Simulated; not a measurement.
Computed results, one entry a study. Some values are withheld and marked by numbers in brackets.

### 3-layer 2H-WSSe (2H stacking) in a perpendicular field

The cell holds 9 atoms: 3 Se, 3 W and 3 S. Its edges and angles: a = 3.217 Å, b = 3.217 Å, c = 33.739 Å, α = 90.0°, β = 90.0°, γ = 120.0°. Regions: layer 1: 2H-WSSe, 3 atoms (1 Se, 1 W and 1 S); layer 2: 2H-WSSe, 3 atoms (1 Se, 1 W and 1 S); layer 3: 2H-WSSe, 3 atoms (1 Se, 1 W and 1 S). Vacuum lies along c.

- method: plane-wave DFT, PBE-D3(BJ), built-in PAW (and 1 further level or step)
- program: unnamed code
- settings of one run: cutoff 420 eV, 18×18×1 k-mesh, smearing width 0.02585 eV, 3 layers, stack 3-layer 2H-WSSe (2H stacking)
- cost: 7 runs, 6.4 min in all on 4 threads of Intel Xeon Platinum 8488C (Sapphire Rapids), shared host (the runs of this entry)
- notes: The program’s warnings: xc potential rough in thin density. Semilocal functionals give gaps that are too small, and excitons are not included. Spin-orbit coupling is left out, which matters for the bands of elements this heavy.
- gap without field: 0.364 eV
- ionisation energy, upper face: 5.67 eV
- electron affinity, upper face: 5.31 eV
- step between the vacuum levels: [1]
- equivalent conductor thickness, atoms held: 16.2 Å

### 1T-GeS2 bilayer (AB) in a perpendicular field

The cell holds 6 atoms: 4 S and 2 Ge. Cell: a = 3.413 Å, b = 3.413 Å, c = 26.712 Å, α = 90.0°, β = 90.0°, γ = 120.0°. Regions: layer 1: 1T-GeS2, 3 atoms (2 S and 1 Ge); layer 2: 1T-GeS2, 3 atoms (2 S and 1 Ge). Vacuum lies along c.

```xyz
6
Lattice="3.4134 0.0000 0.0000 -1.7067 2.9561 0.0000 0.0000 0.0000 26.7123" Properties=species:S:1:pos:R:3
S     1.7067    0.9854    9.0000
Ge    0.0000    0.0000   10.3972
S     0.0000    1.9707   11.7925
S     0.0000    0.0000   14.9198
Ge    0.0000    1.9707   16.3151
S     1.7067    0.9854   17.7123
```

- method: plane-wave DFT, PBE-D3(BJ), built-in PAW (and 2 further levels or steps)
- program: unnamed code
- settings of one run: cutoff 420 eV, 18×18×1 k-mesh, smearing width 0.05 eV, 2 layers, stack 1T-GeS2 bilayer (AB)
- cost: 9 runs, 3.8 min in all on 4 threads of Intel Xeon Platinum 8488C (Sapphire Rapids), shared host (the runs of this entry)
- notes: The program’s warnings: xc potential rough in thin density. Semilocal functionals give gaps that are too small, and excitons are not included. The field series itself is without spin-orbit coupling.
- gap without field: 0.521 eV
- ionisation energy, upper face: 6.37 eV
- electron affinity, upper face: 5.85 eV
- equivalent conductor thickness, atoms held: 9.59 Å

The induced dipole equals that of a perfect conductor 9.59 Å thick, while the outer atoms lie 8.71 Å apart; an out-of-plane ε follows only once a thickness t is chosen, by 1 − 1/ε = 9.59 Å / t. The gap goes from 0.52 eV to 0.20 eV at 0.5 V/Å.

Fill in the bracketed values.

[1] step between the vacuum levels (2H-WSSe 3 layers, 2H (AA')): 2.03 eV. The two faces differ: the vacuum level above lies 2.03 eV higher than the one below.

[Logs are printed without paths, hosts, clocks, repeated set-up lines and the standing remarks that a program may print on its own settings, such as how far it seeks lower states.]

[Hosts, paths, dates, database ids (printed as entryN), source tags and the programs' standing remarks are cut or masked in the printed files.]

[Maps of the electrostatic potential energy from the program leave out the sawtooth potential of an applied field or a dipole correction, so their vacuum need not be flat; planar profiles and work functions include it.]
